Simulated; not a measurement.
# WS2 (layered bulk) (P6_3/mmc): band gap by G0W0 on HSE06, part 2 of 2

Aim: the quasiparticle gap of WS2 (layered bulk) (P6_3/mmc), starting from HSE06.

HSE06, then G0W0 on it, plane waves, PAW. Known limits of the many-body steps: finite bands, screening cutoff and k mesh; no spin-orbit coupling in G0W0.

So far. Step 2 (HSE06 levels on the mesh and at listed points): Over mesh and listed points the gap is 1.201 eV, from k = Γ to k = (0.167, 0.167, 0.000). The least direct gap found is 2.447 eV, at k = (0.333, 0.333, 0.000).

In doubt: masses and optical values from hybrid runs of this build are listed as unsure (step 3), which bears on the screening that GW takes from such a start.

### 3. One-shot GW

G0W0 replaces the xc potential by a self-energy built once from the orbitals of the start. Levels are corrected in the window of bands that the input names, at points of the mesh.

This step: G0W0 on HSE06, plane waves, PAW; PAW set soft_1.

File input.yaml:

```yaml
crystal:
  lattice:
    - [3.1149875803, 0.0, 0.0]
    - [-1.5574937902, 2.697658377, 0.0]
    - [0.0, 0.0, 11.7767699793]
  atoms:
    - { symbol: W, position: [0.3333333333, 0.6666666667, 0.25] }
    - { symbol: S, position: [0.6666666667, 0.3333333333, 0.3835053407] }
    - { symbol: S, position: [0.6666666667, 0.3333333333, 0.1164946593] }
    - { symbol: W, position: [0.6666666667, 0.3333333333, 0.75] }
    - { symbol: S, position: [0.3333333333, 0.6666666667, 0.8835053407] }
    - { symbol: S, position: [0.3333333333, 0.6666666667, 0.6164946593] }
kpoints:
  mp_grid: { grid: [9, 9, 2] }
hamiltonian:
  xc: hse06
  pseudopotentials: { kind: paw, paw: { folder: soft_1 } }
scf:
  occupations: { method: fixed }
gw:
  n_empty_bands: 191
  ecut_chi: 90
  qp_bands: [v2, c2]
  qp_kpoints: band_edges
  screening: { model: contour_deformation }
```

The run is started by

```console
$ dft run input.yaml --threads 3 --pin off --max-ram 92160MiB --backend cuda --events-out ev --progress --plain --runs-dir out --devices 1 --max-vram 13GiB
```

Numbers of over 12 decimals in the logs are rounded to 6 here.

The log of the run:

```text
GPUs: using 1 of 1 available (devices: 1).
[...]
GPU FFT provider: cuFFT
GPU libraries: cuBLAS 13.8.2, cuFFT 12.4.0, cuSOLVER 12.3.4
Crystal: 6 atoms, lattice volume = 98.962 Å³
Basis set: ecut = 420 eV, 1923 PW (Γ)
Bands: 32, of which v1, the nominal top of the filled ones, is band 26 counted from 1 (25 counted from 0)
Symmetry: 24 space group operations
[...]
k-points: 24 of 162
[...]
GPU buffer pool allocated for 46080 grid points (all kernels)
[...]
SCF iter   1: F=—  HF=-24385.481040 eV  |F-HF|=—  |Δ(HF+E_count)|=         —  Δρ=4.41e-2  dr2=3.09e0  ethr=1.00e-1  ⟨swp⟩=3.9  Hψ=2350  notcnv=0
[...]
SCF iter   7: F=-24384.658579 eV  HF=-24384.658582 eV  |F-HF|=2.87e-6  |Δ(HF+E_count)|=   1.49e-5  Δρ=6.89e-5  dr2=4.80e-6  ethr=2.78e-7  ⟨swp⟩=4.0  Hψ=2254  notcnv=0
SCF 1 stopped early in 7 iterations: F = -24384.658579 eV  dr2 = 4.80e-6
[...]
GPU FFT provider: cuFFT
GPU libraries: cuBLAS 13.8.2, cuFFT 12.4.0, cuSOLVER 12.3.4
[...]
GPU buffer pool allocated for 46080 grid points (all kernels)
[...]
Frozen-core exchange: fock
SCF iter   1: F=—  HF=-24388.727769 eV  |F-HF|=—  |Δ(HF+E_count)|=         —  Δρ=6.90e-3  dr2=7.72e-2  ethr=9.23e-8  ⟨swp⟩=7.5  Hψ=4637  notcnv=0
[...]
SCF iter   5: F=-24388.719410 eV  HF=-24388.719418 eV  |F-HF|=7.83e-6  |Δ(HF+E_count)|=   4.44e-4  Δρ=1.49e-4  dr2=1.44e-5  ethr=1.27e-8  ⟨swp⟩=4.2  Hψ=3012  notcnv=0
SCF 2 stopped early in 5 iterations: F = -24388.719410 eV  dr2 = 1.44e-5
[...]
hybrid outer 1: dexx = +1.618e-2 eV, tail = 6.17e-5 eV
GPU FFT provider: cuFFT
GPU libraries: cuBLAS 13.8.2, cuFFT 12.4.0, cuSOLVER 12.3.4
GPU buffer pool allocated for 46080 grid points (all kernels)
[...]
Frozen-core exchange: fock
SCF iter   1: F=—  HF=-24388.719525 eV  |F-HF|=—  |Δ(HF+E_count)|=         —  Δρ=6.17e-5  dr2=2.03e-6  ethr=5.93e-7  ⟨swp⟩=3.0  Hψ=1754  notcnv=0
[...]
SCF iter   4: F=-24388.719526 eV  HF=-24388.719526 eV  |F-HF|=2.08e-8  |Δ(HF+E_count)|=   1.02e-6  Δρ=5.30e-6  dr2=3.88e-8  ethr=4.35e-11  ⟨swp⟩=4.9  Hψ=2941  notcnv=0
SCF 3 converged in 4 iterations: F = -24388.719526 eV  dr2 = 3.88e-8
[...]
NSCF: frozen V_eff on 24 k-points
Exchange-term sweep: 0 of 24 (spin, k) points
Exchange-term sweep: 2 of 24 (spin, k) points
Exchange-term sweep: 3 of 24 (spin, k) points
Exchange-term sweep: 4 of 24 (spin, k) points
Exchange-term sweep: 5 of 24 (spin, k) points
Exchange-term sweep: 6 of 24 (spin, k) points
Exchange-term sweep: 8 of 24 (spin, k) points
Exchange-term sweep: 9 of 24 (spin, k) points
Exchange-term sweep: 10 of 24 (spin, k) points
Exchange-term sweep: 11 of 24 (spin, k) points
Exchange-term sweep: 12 of 24 (spin, k) points
Exchange-term sweep: 14 of 24 (spin, k) points
Exchange-term sweep: 15 of 24 (spin, k) points
Exchange-term sweep: 16 of 24 (spin, k) points
Exchange-term sweep: 17 of 24 (spin, k) points
Exchange-term sweep: 18 of 24 (spin, k) points
Exchange-term sweep: 20 of 24 (spin, k) points
Exchange-term sweep: 21 of 24 (spin, k) points
Exchange-term sweep: 22 of 24 (spin, k) points
Exchange-term sweep: 23 of 24 (spin, k) points
Exchange-term sweep: 24 of 24 (spin, k) points
G₀W₀ screening: q 1/24
[... further progress lines ...]
[...]
Free energy (F): -24388.719526 eV
Frozen-core exchange: fock
[...]
Internal energy: -24388.719526 eV  (E = F + TS)
E sigma→0 (E₀):  -24388.719526 eV
Fermi energy:    12.783071 eV
[...]
--- Band table (eV; the first three rows and the last of 24) ---
  k-point 0: bands = [... 22 lower, 10.2326, 11.0736, 11.2064, 12.7831, 15.6003, 15.6003, 15.6945]
  k-point 1: bands = [... 22 lower, 10.1739, 10.1739, 12.4096, 12.4096, 15.6482, 15.6482, 15.6482]
  k-point 2: bands = [... 22 lower, 10.1310, 11.1100, 11.2589, 12.2213, 15.3102, 15.3656, 15.5596]
  k-point 23: bands = [... 22 lower, 8.9170, 8.9170, 11.8823, 11.8823, 14.5300, 14.5300, 15.8104]
  guard bands above this table: 3 of the run's 32 bands. The solve was not asked for them (output.publish_guard_bands: true or output.eigenvalues: true publishes all)
--- G₀W₀: contour deformation, 7 samples at zero and on the imaginary axis and 2 off it, 162 q-points, 191 empty bands' worth ---
  eigenvalues of the whole cell's RPA ε∞ on this k-mesh (on a slab, of 1 + 4πα/V) = 6.1567, 11.3984, 11.3984; static W/v taken at q = 0 is 0.106491
  bands read: the sum over 217 bands ends inside a degenerate multiplet in 12 slots, whose members it reads at an even weight; the widest, k=1: bands 215 to 218 (counted from 1) at 3/4 each
  gw.qp_kpoints: band_edges: 14 of 24 stored k-points solved, in 1 pass; an edge of the gap read off the rows below is read off those points alone
    valence top: of the k-points left out ik 11 came nearest to being solved in a further pass, in band 25 (counted from 1, as in the quasiparticle table): it holds the edge there only if its correction is more favourable than any solved in that band by at least 1.346 eV; those differ by 0.087 eV
    conduction bottom: of the k-points left out ik 19 came nearest to being solved in a further pass, in band 28 (counted from 1, as in the quasiparticle table): it holds the edge there only if its correction is more favourable than any solved in that band by at least 0.610 eV; those differ by 0.114 eV
    ik  band        ε_KS         Σx   Σc(E_QP)       V_xc       Z   E_QP_lin       E_QP  E_QP is
     0    25     11.2064   -19.0335     2.0408   -17.1898  0.7903    11.4031    11.4034  root
     0    26     12.7831   -19.5664     0.6424   -19.1494  0.7908    13.0082    13.0085  root
     0    27     15.6003   -13.8104    -3.7260   -17.7897  0.7806    15.8544    15.8536  root
     0    28     15.6003   -13.8104    -3.7260   -17.7897  0.7806    15.8544    15.8536  root
     1    25     12.4096   -19.3626     0.9284   -18.6558  0.7908    12.6310    12.6314  root
     1    26     12.4096   -19.3626     0.9284   -18.6558  0.7908    12.6310    12.6314  root
     1    27     15.6482   -13.7025    -3.9303   -17.9103  0.7870    15.9266    15.9257  root
     1    28     15.6482   -13.7025    -3.9303   -17.9103  0.7870    15.9266    15.9257  root
     2    25     11.2589   -19.0968     2.0340   -17.2670  0.7904    11.4628    11.4631  root
     2    26     12.2213   -19.3143     0.8519   -18.6931  0.7897    12.4516    12.4520  root
     2    27     15.3102   -13.6720    -3.7988   -17.7073  0.7844    15.5473    15.5467  root
     2    28     15.3656   -13.8176    -3.6950   -17.7702  0.7836    15.6239    15.6232  root
     3    25     12.0376   -19.3236     1.0603   -18.4950  0.7893    12.2689    12.2693  root
     3    26     12.0376   -19.3236     1.0603   -18.4950  0.7893    12.2689    12.2693  root
     3    27     15.4406   -13.7048    -3.8403   -17.7892  0.7843    15.6853    15.6846  root
     3    28     15.4406   -13.7048    -3.8403   -17.7892  0.7843    15.6853    15.6846  root
     4    25     10.8888   -19.0338     1.3388   -17.9592  0.7815    11.1523    11.1530  root
     4    26     11.0468   -19.0886     1.3038   -18.0417  0.7832    11.3030    11.3036  root
     4    27     14.5379   -13.2735    -3.6728   -17.1723  0.7940    14.7643    14.7639  root
     4    28     15.0497   -14.1654    -3.7511   -18.1846  0.7862    15.3186    15.3178  root
     6    25     10.2527   -19.7168     2.0722   -17.9256  0.7835    10.5328    10.5337  root
     6    26     10.6112   -18.9943     1.5104   -17.7552  0.7813    10.8816    10.8824  root
     6    27     14.8480   -13.6621    -3.8896   -17.7768  0.7906    15.0736    15.0731  root
     6    28     15.1775   -15.1412    -4.0484   -19.4666  0.7826    15.4554    15.4546  root
    10    25     11.0527   -19.1712     1.2909   -18.1461  0.7822    11.3177    11.3185  root
    10    26     11.3881   -19.1915     1.1622   -18.2779  0.7853    11.6361    11.6367  root
    10    27     14.4898   -13.2696    -3.5504   -17.0532  0.7939    14.7235    14.7231  root
    10    28     15.1773   -13.8600    -3.8221   -17.9359  0.7866    15.4318    15.4311  root
    12    25     10.7362   -19.4468     1.4805   -18.2465  0.7811    11.0156    11.0164  root
    12    26     10.8386   -19.4944     1.4173   -18.3626  0.7810    11.1233    11.1241  root
    12    27     14.1176   -13.1943    -3.5299   -16.9557  0.7977    14.3496    14.3491  root
    12    28     15.2360   -14.1899    -3.9782   -18.4230  0.7853    15.4918    15.4910  root
    13    25     10.8077   -19.4809     1.4544   -18.3080  0.7812    11.0884    11.0892  root
    13    26     10.8077   -19.4809     1.4544   -18.3080  0.7812    11.0884    11.0892  root
    13    27     14.6395   -13.6253    -3.7057   -17.5775  0.7937    14.8865    14.8860  root
    13    28     14.6395   -13.6253    -3.7057   -17.5775  0.7937    14.8865    14.8860  root
    18    25     10.9597   -19.1988     1.2855   -18.1751  0.7831    11.2209    11.2215  root
    18    26     11.0423   -19.3245     1.3099   -18.2803  0.7845    11.3074    11.3080  root
    18    27     14.2347   -13.3854    -3.5390   -17.1577  0.7981    14.4684    14.4680  root
    18    28     15.5435   -12.4258    -4.1889   -16.8279  0.7970    15.7570    15.7566  root
[...]
21    25     11.4607   -18.7528     0.9641   -18.0135  0.7896    11.6851    11.6855  root
    21    26     11.4607   -18.7528     0.9641   -18.0135  0.7896    11.6851    11.6855  root
    21    27     15.0311   -15.2693    -3.7536   -19.3044  0.7872    15.3135    15.3127  root
    21    28     15.0311   -15.2693    -3.7536   -19.3044  0.7872    15.3135    15.3127  root
    22    25     11.7275   -18.3986     0.7164   -17.8770  0.7922    11.9220    11.9223  root
    22    26     12.0918   -19.0306     0.6052   -18.6478  0.7923    12.3139    12.3143  root
    22    27     14.5299   -15.7450    -3.5403   -19.6120  0.7913    14.8575    14.8566  root
    22    28     14.5299   -15.7450    -3.5403   -19.6120  0.7913    14.8575    14.8566  root
    23    25     11.8823   -18.6060     0.6531   -18.1570  0.7924    12.0861    12.0864  root
    23    26     11.8823   -18.6060     0.6531   -18.1570  0.7924    12.0861    12.0864  root
    23    27     14.5300   -15.7503    -3.5405   -19.6176  0.7913    14.8577    14.8568  root
    23    28     14.5300   -15.7503    -3.5405   -19.6176  0.7913    14.8577    14.8568  root
```

Wall time 95 s (1 × NVIDIA H100 80GB HBM3 (shared by 6 runs) with 3 threads of AMD EPYC 7R13 (Zen 3), shared host); peak memory 2.1 GiB; 2.4 min of CPU time.

Numbers from this step:

```yaml
bands_summed: 217
rpa_eps_infinity_on_this_mesh_eigenvalues: 6.157, 11.40, 11.40
plane_waves_in_the_screening_matrix: 205
q_points_in_the_mesh: 162
g0w0_gap_over_the_corrected_points: 1.341 eV
k_of_the_valence_top: 0, 0, 0
k_of_the_conduction_bottom: 0.1111, 0.2222, 0
starting_gap_on_the_mesh: 1.335 eV
z_at_the_valence_top: 0.7908
z_at_the_conduction_bottom: 0.7977
least_direct_g0w0_gap_over_the_corrected_points: 2.542 eV
```

Over 14 of 24 irreducible mesh points the G0W0 gap is 1.341 eV, from k = Γ to k = (0.111, 0.222, 0.000). The HSE06 gap of this run on the mesh is 1.335 eV. The two states that bound the G0W0 gap lie that far apart at the start, so the correction of the gap is 1.341 − 1.335 = +0.006 eV. The start of this run differs from the step before in mesh (6×6×2 and 9×9×2).

Labels follow the order of the start: v1 is the top filled band, c1 the lowest empty one; levels that stay degenerate share a row, the window can cut a multiplet, doubted levels are not marked in this list, bands outside the window were not corrected, and the list may be a part of the corrected levels. The levels before and after the correction (eV, zero at the valence-band top of each column):

```tsv
	conduction bottom	valence top
HSE06	1.33	0.00
G0W0	1.34	0.00
```

```tsv
	level	occupation	energy (eV)
HSE06	Γ v2	2	-1.577
HSE06	Γ v1	2	0.000
HSE06	Γ c1-c2	0	2.817
HSE06	(0.111 0.222 0) v2	2	-2.047
HSE06	(0.111 0.222 0) v1	2	-1.945
HSE06	(0.111 0.222 0) c1	0	1.335
HSE06	(0.111 0.222 0) c2	0	2.453
G0W0	Γ v2	2	-1.605
G0W0	Γ v1	2	0.000
G0W0	Γ c1-c2	0	2.845
G0W0	(0.111 0.222 0) v2	2	-1.992
G0W0	(0.111 0.222 0) v1	2	-1.884
G0W0	(0.111 0.222 0) c1	0	1.341
G0W0	(0.111 0.222 0) c2	0	2.482
```

The parts of the quasiparticle energy for the two states that bound the G0W0 gap, in eV on the run's own scale (QP = start + Σx + Σc − Vxc, with Σc at the quasiparticle energy):

```tsv
edge	k	band	start	Σx	Σc	Vxc	Z	QP
valence top	Γ	26	12.783	−19.566	0.642	−19.149	0.791	13.008
conduction bottom	(0.111, 0.222, 0.000)	27	14.118	−13.194	−3.530	−16.956	0.798	14.349
```

For a hybrid start, Vxc holds its share of exact exchange.

### 4. Side by side

Each gap is the least one over the points named; times are wall times on shared hosts, not benchmarks. A G0W0 time includes the run's own self-consistent start. Runs with listed points see these and the mesh alone, so an edge that moves elsewhere is missed.

```tsv
level	mesh	files, cutoff	bands summed, screening	points	gap (eV)	valence top	conduction bottom	least direct gap (eV)	time
HSE06	6×6×2	soft_1 PAW, 420 eV	-	mesh and listed points	1.201	Γ	(0.167, 0.167, 0.000)	2.447	16 s
G0W0@HSE06	9×9×2	soft_1 PAW, 420 eV	217, 90 eV	14 of 24 irreducible mesh points	1.341	Γ	(0.111, 0.222, 0.000)	2.542	95 s
```

### 5. What came out

```
HSE06 gap over mesh and listed points                : 1.201 eV, from k = Γ to k = (0.167, 0.167, 0.000)
G0W0@HSE06 gap over 14 of 24 irreducible mesh points : 1.341 eV, from k = Γ to k = (0.111, 0.222, 0.000)
GW settings                                          : 9×9×2 mesh, 191 empty bands, screening to 90 eV, PAW set soft_1 files
known limits                                         : finite bands, screening cutoff and k mesh; no spin-orbit coupling in G0W0
```

**Reading.** Over 14 of 24 irreducible mesh points the G0W0 gap is 1.341 eV, from k = Γ to k = (0.111, 0.222, 0.000). The HSE06 gap of this run on the mesh is 1.335 eV. The two states that bound the G0W0 gap lie that far apart at the start, so the correction of the gap is 1.341 − 1.335 = +0.006 eV. The valence state moves by 13.008 − 12.783 = +0.225 eV and the conduction state by 14.349 − 14.118 = +0.231 eV, on the run's own scale; how far single levels stand from their limit in bands is not shown. Over mesh and listed points, HSE06 puts the conduction bottom at k = (0.167, 0.167, 0.000), where no G0W0 correction was computed. The G0W0 gap over the whole zone is therefore not known from this run; at its settings it can only be equal to or under the 1.341 eV found, and no correction is carried over from another point. For the start itself the gap is 1.201 eV over mesh and listed points and 1.335 eV on the mesh of the G0W0 run, in runs that differ in mesh (6×6×2 and 9×9×2). No second run with other bands and screening cutoff is shown, so the distance to the basis limit is not known. On another start, G0W0@PBEsol runs of this series (9×9×2 mesh, soft_1 PAW; not shown as steps) give 1.095 eV with 130 bands and 60 eV and 1.197 eV with 438 bands and 150 eV. G0W0 on other starts in this series, not shown as steps and not all at these settings: 1.095 eV on PBEsol (9×9×2, soft_1 PAW, 130 bands, 60 eV). Two runs of this series at another level, not shown as steps, test spin-orbit coupling. PBEsol+SOC against PBEsol: 0.624 − 0.661 = −0.037 eV, with the same mesh, set of files (read in its fully relativistic form for the spin-orbit run) and cutoff, and both edges at the same k points. The spin-orbit run sees mesh and listed points alone, so its gap is an upper bound: the coupling can move an edge off these points, and the change over the zone, its sign included where it is small, is not known. What spin-orbit coupling does to the G0W0 levels was not computed, so no sum with the G0W0 gap is formed. The G0W0 runs are scalar-relativistic. No pair of G0W0 runs that differ in the mesh alone is shown (9×9×2 is a supercell whose nearest images lie 24 Å apart), so the error from the mesh is not known here. G0W0 is shown with one set of atomic data (soft_1 PAW), so the error from the files is not known here.

[Paths, hosts, dates, memory and timing lines, banners, echoed tables and standing remarks are left out of the program output.]

[Logs are printed without paths, hosts, clocks, repeated set-up lines and the standing remarks that a program may print on its own settings, such as how far it seeks lower states.]

[Runs of the session that timed out or met a known fault of the program may be left out.]

[Cells called generated may have been cut or substituted from an entry of the Crystallography Open Database or the Materials Project.]

[Hosts, paths, dates, database ids (printed as entryN), source tags and the programs' standing remarks are cut or masked in the printed files.]

[Where an RPA ε∞ is given, it is that of the G0W0 mesh and is not shown converged in it. Names of k-points follow the symmetry that the program found, which can be lower than the space group named. Band edges on a path are those of the sampled points; other points can move an edge, and change direct to indirect where valleys lie close.]

[Hybrid gaps are those of their k-mesh and are not shown converged in it.]
